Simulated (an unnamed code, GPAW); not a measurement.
# Geometry or basis: what sets the conductance of butane-1,4-diamine between two Ag chains, part 3 of 4

Wanted: T(E) of butane-1,4-diamine between two Ag chains at a relaxed geometry in two programs, beside the unrelaxed structure.

GPAW 26.7.0 and the unnamed code; unnamed-code plane waves; relaxation of the junction with the lead ends held; PAW set soft_1 (the session's first sound run).

So far. Step 2 (Relaxation): The relaxation lowered the energy of the cell by 1.51 eV.

## Step 3: Plane waves, PBE (continued)

Level of this step: unnamed-code plane waves; Landauer transmission by layers, zero bias; PAW set soft_1 (unnamed code).

Electrostatic potential energy in the ca plane at fractional y = 0.492, with atoms of Ag and N and C within 0.2 Å of it. With pseudopotentials it is smooth inside the atoms' cores, unlike the true potential.

Ten even steps from '0' (-41 eV) to '9' (2 eV), each cell a mean:
```
99999999999999999999999999999999999999999999
99999999999999999999999999999999999999999999
99999999999999999999999999999999999999999999
99999999999999999999999999999999999999999999
99999999999999999999999999999999999999999999
99999999999999999999999999999999999999999999
99999999999999999999999999999999999999999999
99999999999999989999988899999999999999999999
78999998888998767899854689999999999999999889
37999974358886202788600179888899999999987556
25899850006775000565400168743479999999973333
25886440005334102400222487424248999899852562
37850023342002666200167897347437875468862452
78830027773002788511489997424247733325885334
99862158887436898876889998743478625733898778
99987789998888999988999999988899733534899999
99998899999999999999999999999999853347999999
99999999999999999999999999999999987789999999
99999999999999999999999999999999999999999999
99999999999999999999999999999999999999999999
99999999999999999999999999999999999999999999
99999999999999999999999999999999999999999999
99999999999999999999999999999999999999999999
99999999999999999999999999999999999999999999
```
Columns run along c (16.0 Å, from fractional 0.39 to 0.75 of the cell; values clipped at the 3rd and 97th percentile), rows up along a (9.3 Å). Atoms in or near the plane, at fractional coordinates: N at (0.43, 0.44), C at (0.46, 0.53), C at (0.49, 0.45), C at (0.51, 0.55), C at (0.54, 0.47), N at (0.57, 0.56), Ag at (0.62, 0.47), Ag at (0.68, 0.38), Ag at (0.73, 0.50).

T at the Fermi level is 0.00119 of 1 open channels a spin.

## Step 4: Double-zeta polarised basis

Localised orbitals split the wire into layers that couple to their neighbours alone, which is what the Green's function method needs; double zeta with polarisation is the usual level for numbers.

This step: GPAW LCAO, PAW setups; Landauer transmission from Green's functions with principal layers (ASE), zero bias (GPAW 26.7.0).

Input file run.py:

```python
import json
import numpy as np
from ase import Atoms
from ase.transport.calculators import TransportCalculator
from gpaw import GPAW, FermiDirac
from gpaw.lcao.tools import get_lcao_hamiltonian
from scipy.linalg import eigh

# The junction with lead layers at both ends, along the third cell vector
device = Atoms(
    ['Ag', 'Ag', 'Ag', 'Ag', 'Ag', 'Ag', 'Ag', 'N', 'H', 'H', 'H', 'H', 'C', 'C', 'H', 'H', 'H', 'H', 'C', 'C', 'H', 'H', 'H', 'H', 'N', 'Ag', 'Ag', 'Ag', 'Ag', 'Ag', 'Ag', 'Ag'],
    positions=[
        [4.63741, 4.50000, 1.33000],
        [4.63741, 4.50000, 3.99000],
        [4.63741, 4.50000, 6.65000],
        [4.63741, 4.50000, 9.31000],
        [4.63741, 4.50000, 11.97000],
        [5.78503, 4.57371, 14.43149],
        [4.94561, 4.53768, 16.90800],
        [4.05727, 4.51043, 19.11105],
        [3.42969, 5.31854, 19.12560],
        [3.45335, 3.68437, 19.11637],
        [5.56676, 5.40519, 20.24665],
        [5.58859, 3.64394, 20.23905],
        [4.92280, 4.51613, 20.31064],
        [4.17548, 4.50113, 21.65197],
        [3.50443, 5.37545, 21.70024],
        [3.52599, 3.61019, 21.69256],
        [5.78246, 3.63311, 22.82150],
        [5.76045, 5.39835, 22.82950],
        [5.11113, 4.50727, 22.86993],
        [4.36353, 4.49178, 24.21102],
        [3.71989, 3.60241, 24.27466],
        [3.69734, 5.36378, 24.28247],
        [5.85727, 3.69020, 25.39574],
        [5.83198, 5.32413, 25.40595],
        [5.22885, 4.49754, 25.41082],
        [4.33641, 4.46791, 27.61166],
        [3.49386, 4.43013, 30.08674],
        [4.63741, 4.50000, 32.54975],
        [4.63741, 4.50000, 35.20975],
        [4.63741, 4.50000, 37.86975],
        [4.63741, 4.50000, 40.52975],
        [4.63741, 4.50000, 43.18975]],
    cell=[[9.27482, 0.0, 0.0], [0.0, 9.0, 0.0], [0.0, 0.0, 44.51975]],
    pbc=True)

# One principal layer of the lead: the first 4 atoms of the device
lead = Atoms(
    ['Ag', 'Ag', 'Ag', 'Ag'],
    positions=[
        [4.63741, 4.50000, 1.33000],
        [4.63741, 4.50000, 3.99000],
        [4.63741, 4.50000, 6.65000],
        [4.63741, 4.50000, 9.31000]],
    cell=[[9.27482, 0.0, 0.0], [0.0, 9.0, 0.0], [0.0, 0.0, 10.64]],
    pbc=True)

settings = dict(mode='lcao', basis='dzp', xc='PBE', h=0.18,
                occupations=FermiDirac(0.1), maxiter=250,
                mixer=dict(beta=0.1, nmaxold=8, weight=100.0),
                convergence=dict(density=0.0001))
energies = np.arange(-2, 2 + 1e-9, 0.025)
eta = 0.0001
n1, n2 = 1, 1
# k and -k transmit alike, so half of the mesh across the current serves
mesh = [(i, j) for i in range(n1) for j in range(n2) if (i, j) <= (-i % n1, -j % n2)]
weights = np.array([1 if (i, j) == (-i % n1, -j % n2) else 2 for i, j in mesh]) / (n1 * n2)

# [... helper functions left out ...]
fermi_lead = ground_state(lead, (1, 1, 11), 'lead.txt')
fermi_device = ground_state(device, (1, 1, 2), 'device.txt')
# [... loop over the mesh left out, but for ...]
        # Shift the lead onto the potential of the device's first layer
        shift = ((H[:, 0, 0] - H0[:, 0, 0]) / S0[0, 0]).real.mean()
# [...]
kT = 8.617333e-5 * 300
bias = [0.1, 0.2, 0.5, 1.0, 1.5, 2.0]
# [... integrals and printing left out ...]
```

Command:

```console
$ OMP_NUM_THREADS=1 OPENBLAS_NUM_THREADS=1 python run.py
```

Numbers of over 12 decimals in the logs are rounded to 6 here.

What it wrote:

```text
basis functions: device 516, principal layer 108
Fermi level: lead -3.8104 eV, device -3.0083 eV; lead shifted by -0.0143 eV
largest coupling past the next layer 3.56e-05 eV, largest misfit of the first layer 0.093 eV
  E-E_F (eV)   T (one spin)  [channel counts left out]
    -2.000    4.9036e-05
    -1.975    3.0438e-05
    -1.950    1.9236e-05
    -1.925    1.2391e-05
    -1.900    8.1285e-06
    -1.875    5.4004e-06
    -1.850    3.5725e-06
    -1.825    2.2256e-06
    -1.800    9.3202e-07
    -1.775    2.1114e-07
    -1.750    1.8909e-07
    -1.725    1.6829e-07
    -1.700    1.4576e-07
    -1.675    1.1890e-07
    -1.650    8.3081e-08
    -1.625    2.7392e-08
[...]
1.825    2.6782e-02
     1.850    2.7646e-02
     1.875    2.8407e-02
     1.900    2.9043e-02
     1.925    2.9535e-02
     1.950    2.9866e-02
     1.975    3.0020e-02
     2.000    2.9987e-02
conductance at 300 K: 0.0014549 G0 a cell; thermopower 0.4655 uV/K
current from the zero-bias T(E) at 0.1 V: 0.01126 uA
current from the zero-bias T(E) at 0.2 V: 0.02245 uA
current from the zero-bias T(E) at 0.5 V: 0.055075 uA
current from the zero-bias T(E) at 1.0 V: 0.10596 uA
current from the zero-bias T(E) at 1.5 V: 0.15892 uA
current from the zero-bias T(E) at 2.0 V: 0.22658 uA
```

Numbers from this step:

- conductance: 0.001455 G₀
- largest coupling past the next principal layer: 3.56e-5 eV
- largest misfit of the first principal layer: 0.09289 eV
- shift that aligns the lead: -0.01427 eV
- basis functions of the junction: 516
- basis functions of a principal layer: 108
- transmission at the Fermi level (one spin): 0.001458

One spin. The transmission, zone mean by energy, zero at the Fermi level:

```
energy (eV)  transmission, zone mean
     -2.000                   4.9e-5
     -1.800                   9.3e-7
     -1.600                        0
     -1.400                  1.0e-12
     -1.200                  2.2e-11
     -1.000                   5.5e-4
     -0.800                   8.9e-4
     -0.600                  0.00101
     -0.400                  0.00118
     -0.200                  0.00139
      0.000                  0.00146
      0.200                  0.00140
      0.400                  0.00141
      0.600                  0.00165
      0.800                  0.00226
      1.000                  0.00354
      1.200                  0.00598
      1.400                   0.0103
      1.600                   0.0173
      1.800                   0.0258
      2.000                   0.0300
```

Not self-consistent under bias; the bias window is split evenly. Table of current through one cell, from the zero-bias transmission by bias:

```
bias (V)  current through one cell, from the zero-bias transmission (nA)
   0.100                                                            11.3
   0.200                                                            22.4
   0.500                                                            55.1
   1.000                                                             106
   1.500                                                             159
   2.000                                                             227
```

The transmission of the three most open eigenchannels by energy, zero at the Fermi level:

```
energy (eV)  channel 1  channel 2  channel 3
     -2.000     4.9e-5    4.5e-10    4.1e-10
     -1.900     8.1e-6     1.4e-9    1.1e-10
     -1.800     9.3e-7    4.1e-10    7.6e-12
     -1.700     1.5e-7          0          0
     -1.600          0          0          0
     -1.500          0          0          0
     -1.400    1.0e-12          0          0
     -1.300    1.9e-11          0          0
     -1.200    2.2e-11          0          0
     -1.100    1.1e-10          0          0
     -1.000     5.5e-4          0          0
     -0.900     7.8e-4          0          0
     -0.800     8.9e-4          0          0
     -0.700     9.5e-4          0          0
     -0.600    0.00101          0          0
     -0.500    0.00108          0          0
     -0.400    0.00118          0          0
     -0.300    0.00129          0          0
     -0.200    0.00139          0          0
     -0.100    0.00145          0          0
      0.000    0.00146          0          0
      0.100    0.00143          0          0
      0.200    0.00140          0          0
      0.300    0.00138          0          0
      0.400    0.00141          0          0
      0.500    0.00149          0          0
      0.600    0.00165          0          0
      0.700    0.00189          0          0
      0.800    0.00226          0          0
      0.900    0.00279          0          0
      1.000    0.00354          0          0
      1.100    0.00457          0          0
      1.200    0.00598          0          0
      1.300    0.00787          0          0
      1.400     0.0103          0          0
      1.500     0.0135          0          0
      1.600     0.0173          0          0
      1.700     0.0216          0          0
      1.800     0.0258          0          0
      1.900     0.0290          0          0
      2.000     0.0300          0          0
```

At the Fermi level T is 0.00146 against 0.00119 in plane waves. Couplings past the next layer reach 3.6e-5 eV, small enough to drop; the matrix elements of the cell's first layer differ from the bulk lead's by up to 0.093 eV. That layer keeps its own values in the calculation, and only beyond it is the lead taken as perfect. The Fermi levels of lead and junction count from different zeros of potential, one for each periodic cell; with both set to zero, the small remaining shift is what aligns them. By hand: G = 0.001455 × 77.48 μS = 0.113 μS, a resistance of 8871 kΩ; at 0.1 V a linear junction would pass 0.0113 μA, and the integral over the bias window gives 0.0113 μA.

## Step 5: Single-zeta polarised basis

One radial function a shell plus polarisation makes the matrices smaller; the question is what that costs.

run.py: that of step 4 with these lines changed.

```diff
@@ -58,3 +58,3 @@
 
-settings = dict(mode='lcao', basis='dzp', xc='PBE', h=0.18,
+settings = dict(mode='lcao', basis='szp(dzp)', xc='PBE', h=0.18,
                 occupations=FermiDirac(0.1), maxiter=250,
```

What it wrote:

```text
basis functions: device 312, principal layer 60
Fermi level: lead -3.7593 eV, device -2.9536 eV; lead shifted by -0.0112 eV
largest coupling past the next layer 3.56e-05 eV, largest misfit of the first layer 0.100 eV
  E-E_F (eV)   T (one spin)  channels
    -2.000    5.6836e-05    3.0000
    -1.975    3.4503e-05    3.0000
    -1.950    2.1263e-05    3.0000
[...]
1.975    6.7400e-02    1.0000
     2.000    7.0056e-02    1.0000
conductance at 300 K: 0.0014614 G0 a cell; thermopower -1.557 uV/K
current from the zero-bias T(E) at 0.1 V: 0.011311 uA
current from the zero-bias T(E) at 0.2 V: 0.022551 uA
current from the zero-bias T(E) at 0.5 V: 0.055312 uA
current from the zero-bias T(E) at 1.0 V: 0.10675 uA
current from the zero-bias T(E) at 1.5 V: 0.16207 uA
current from the zero-bias T(E) at 2.0 V: 0.23896 uA
```

This step gave:

- conductance: 0.001461 G₀
- thermopower: -1.557 μV/K
- largest misfit of the first principal layer: 0.09960 eV
- shift that aligns the lead: -0.01118 eV
- basis functions of the junction: 312
- basis functions of a principal layer: 60
- transmission at the Fermi level (one spin): 0.001466

The conductance, 0.00146 G₀, lies 0.4 % above that of the dzp run.

## Step 6: Minimal basis

One function for each valence shell of the setup, as for a first survey of a large system.

run.py: that of step 5 with these lines changed.

```diff
@@ -58,3 +58,3 @@
 
-settings = dict(mode='lcao', basis='szp(dzp)', xc='PBE', h=0.18,
+settings = dict(mode='lcao', basis='sz(dzp)', xc='PBE', h=0.18,
                 occupations=FermiDirac(0.1), maxiter=250,
```

What it wrote:

```text
basis functions: device 204, principal layer 48
Fermi level: lead -3.7602 eV, device -2.8865 eV; lead shifted by -0.0123 eV
largest coupling past the next layer 3.59e-05 eV, largest misfit of the first layer 0.086 eV
  E-E_F (eV)   T (one spin)  channels
    -2.000    2.0194e-03    3.0000
    -1.975    8.9189e-04    3.0000
    -1.950    4.3994e-04    3.0000
[...]
1.975    8.1869e-02    1.0000
     2.000    8.8154e-02    1.0000
conductance at 300 K: 0.0010636 G0 a cell; thermopower -1.818 uV/K
current from the zero-bias T(E) at 0.1 V: 0.0082344 uA
current from the zero-bias T(E) at 0.2 V: 0.016429 uA
current from the zero-bias T(E) at 0.5 V: 0.040474 uA
current from the zero-bias T(E) at 1.0 V: 0.07888 uA
current from the zero-bias T(E) at 1.5 V: 0.12109 uA
current from the zero-bias T(E) at 2.0 V: 0.18118 uA
```

Numbers from this step:

- conductance: 0.001064 G₀
- thermopower: -1.818 μV/K
- largest coupling past the next principal layer: 3.59e-5 eV
- largest misfit of the first principal layer: 0.08575 eV
- shift that aligns the lead: -0.01235 eV
- basis functions of the junction: 204
- basis functions of a principal layer: 48
- transmission at the Fermi level (one spin): 0.001066

One spin. Table of transmission, zone mean by energy, zero at the Fermi level:

```
energy (eV)  transmission, zone mean
     -2.000                  0.00202
     -1.900                   1.3e-4
     -1.800                   2.0e-5
     -1.700                   4.5e-6
     -1.600                   1.1e-6
     -1.500                   1.5e-7
     -1.400                        0
     -1.300                        0
     -1.200                        0
     -1.100                  6.9e-12
     -1.000                   2.7e-4
     -0.900                   3.9e-4
     -0.800                   4.8e-4
     -0.700                   5.5e-4
     -0.600                   6.1e-4
     -0.500                   6.8e-4
     -0.400                   7.7e-4
     -0.300                   8.7e-4
     -0.200                   9.6e-4
     -0.100                  0.00103
      0.000                  0.00107
      0.100                  0.00108
      0.200                  0.00110
      0.300                  0.00112
      0.400                  0.00119
      0.500                  0.00130
      0.600                  0.00148
      0.700                  0.00176
      0.800                  0.00218
      0.900                  0.00278
      1.000                  0.00365
      1.100                  0.00490
      1.200                  0.00668
      1.300                  0.00919
      1.400                   0.0127
      1.500                   0.0175
      1.600                   0.0243
      1.700                   0.0337
      1.800                   0.0467
      1.900                   0.0648
      2.000                   0.0882
```

The conductance, 0.00106 G₀, lies 27 % below that of the dzp run.

## Step 7: revPBE in the dzp basis: xc = "revPBE"

Back in the dzp basis, the functional changes from PBE to revPBE, to set the spread between functionals beside that between bases.

run.py: that of step 6 with these lines changed.

```diff
@@ -58,3 +58,3 @@
 
-settings = dict(mode='lcao', basis='sz(dzp)', xc='PBE', h=0.18,
+settings = dict(mode='lcao', basis='dzp', xc='revPBE', h=0.18,
                 occupations=FermiDirac(0.1), maxiter=250,
```

What it wrote:

```text
basis functions: device 516, principal layer 108
Fermi level: lead -3.6537 eV, device -2.8589 eV; lead shifted by -0.0100 eV
largest coupling past the next layer 3.58e-05 eV, largest misfit of the first layer 0.096 eV
  E-E_F (eV)   T (one spin)  [channel counts left out]
    -2.000    1.6200e-05
    -1.975    1.0064e-05
    -1.950    6.3204e-06
[...]
1.975    3.0342e-02
     2.000    2.9743e-02
conductance at 300 K: 0.0013823 G0 a cell; thermopower 0.2401 uV/K
current from the zero-bias T(E) at 0.1 V: 0.0107 uA
current from the zero-bias T(E) at 0.2 V: 0.021342 uA
current from the zero-bias T(E) at 0.5 V: 0.052458 uA
current from the zero-bias T(E) at 1.0 V: 0.10144 uA
current from the zero-bias T(E) at 1.5 V: 0.15321 uA
current from the zero-bias T(E) at 2.0 V: 0.2211 uA
```

Numbers from this step:

```
conductance                                    : 0.001382 G₀
largest coupling past the next principal layer : 3.58e-5 eV
largest misfit of the first principal layer    : 0.09551 eV
shift that aligns the lead                     : -0.009984 eV
basis functions of the junction                : 516
basis functions of a principal layer           : 108
transmission at the Fermi level (one spin)     : 0.001386
```

The conductance, 0.00138 G₀, lies 5.0 % below that of the dzp run.

## Step 8: Without the relaxation: geometry = "as built"

The dzp basis with PBE on the structure as first built shows what the relaxation was worth.

run.py: that of step 7 with these lines changed.

```diff
@@ -17,24 +17,24 @@
         [4.63741, 4.50000, 11.97000],
-        [5.78503, 4.57371, 14.43149],
-        [4.94561, 4.53768, 16.90800],
-        [4.05727, 4.51043, 19.11105],
-        [3.42969, 5.31854, 19.12560],
-        [3.45335, 3.68437, 19.11637],
-        [5.56676, 5.40519, 20.24665],
-        [5.58859, 3.64394, 20.23905],
-        [4.92280, 4.51613, 20.31064],
-        [4.17548, 4.50113, 21.65197],
-        [3.50443, 5.37545, 21.70024],
-        [3.52599, 3.61019, 21.69256],
-        [5.78246, 3.63311, 22.82150],
-        [5.76045, 5.39835, 22.82950],
-        [5.11113, 4.50727, 22.86993],
-        [4.36353, 4.49178, 24.21102],
-        [3.71989, 3.60241, 24.27466],
-        [3.69734, 5.36378, 24.28247],
-        [5.85727, 3.69020, 25.39574],
-        [5.83198, 5.32413, 25.40595],
-        [5.22885, 4.49754, 25.41082],
-        [4.33641, 4.46791, 27.61166],
-        [3.49386, 4.43013, 30.08674],
+        [4.63741, 4.50000, 14.63000],
+        [4.63741, 4.50000, 17.29000],
+        [3.85873, 4.50001, 19.24030],
+        [3.25000, 5.31376, 19.32187],
+        [3.25000, 3.68626, 19.32188],
+        [5.47037, 5.38235, 20.23263],
+        [5.47038, 3.61769, 20.23264],
+        [4.82850, 4.50002, 20.32913],
+        [4.12921, 4.50003, 21.68773],
+        [3.48303, 5.38280, 21.77322],
+        [3.48302, 3.61726, 21.77322],
+        [5.79180, 3.61725, 22.74653],
+        [5.79180, 5.38279, 22.74653],
+        [5.14562, 4.50002, 22.83201],
+        [4.44633, 4.50003, 24.19062],
+        [3.80444, 3.61770, 24.28711],
+        [3.80445, 5.38236, 24.28711],
+        [6.02482, 3.68626, 25.19787],
+        [6.02482, 5.31377, 25.19788],
+        [5.41610, 4.50001, 25.27945],
+        [4.63741, 4.50000, 27.22975],
+        [4.63741, 4.50000, 29.88975],
         [4.63741, 4.50000, 32.54975],
@@ -58,3 +58,3 @@
 
-settings = dict(mode='lcao', basis='dzp', xc='revPBE', h=0.18,
+settings = dict(mode='lcao', basis='dzp', xc='PBE', h=0.18,
                 occupations=FermiDirac(0.1), maxiter=250,
```

What it wrote:

```text
basis functions: device 516, principal layer 108
Fermi level: lead -3.8104 eV, device -2.9990 eV; lead shifted by -0.0090 eV
largest coupling past the next layer 3.56e-05 eV, largest misfit of the first layer 0.063 eV
  E-E_F (eV)   T (one spin)  [channel counts left out]
    -2.000    8.2416e-04
    -1.975    6.0555e-04
    -1.950    4.3278e-04
[...]
1.975    1.2295e-03
     2.000    4.0245e-03
conductance at 300 K: 0.0039806 G0 a cell; thermopower 6.269 uV/K
current from the zero-bias T(E) at 0.1 V: 0.030806 uA
current from the zero-bias T(E) at 0.2 V: 0.061402 uA
current from the zero-bias T(E) at 0.5 V: 0.1502 uA
current from the zero-bias T(E) at 1.0 V: 0.28589 uA
current from the zero-bias T(E) at 1.5 V: 0.42076 uA
current from the zero-bias T(E) at 2.0 V: 0.56399 uA
```

Numbers from this step:

* conductance: 0.003981 G₀
* thermopower: 6.269 μV/K
* largest coupling past the next principal layer: 3.56e-5 eV
* largest misfit of the first principal layer: 0.06298 eV
* shift that aligns the lead: -0.009034 eV
* transmission at the Fermi level (one spin): 0.003994

The conductance, 0.00398 G₀, lies 174 % above that of the dzp run.

(Continued in part 4 of 4.)

[Logs are printed without paths, hosts, clocks, repeated set-up lines and the standing remarks that a program may print on its own settings, such as how far it seeks lower states.]

[Hosts, paths, dates, database ids (printed as entryN), source tags and the programs' standing remarks are cut or masked in the printed files.]
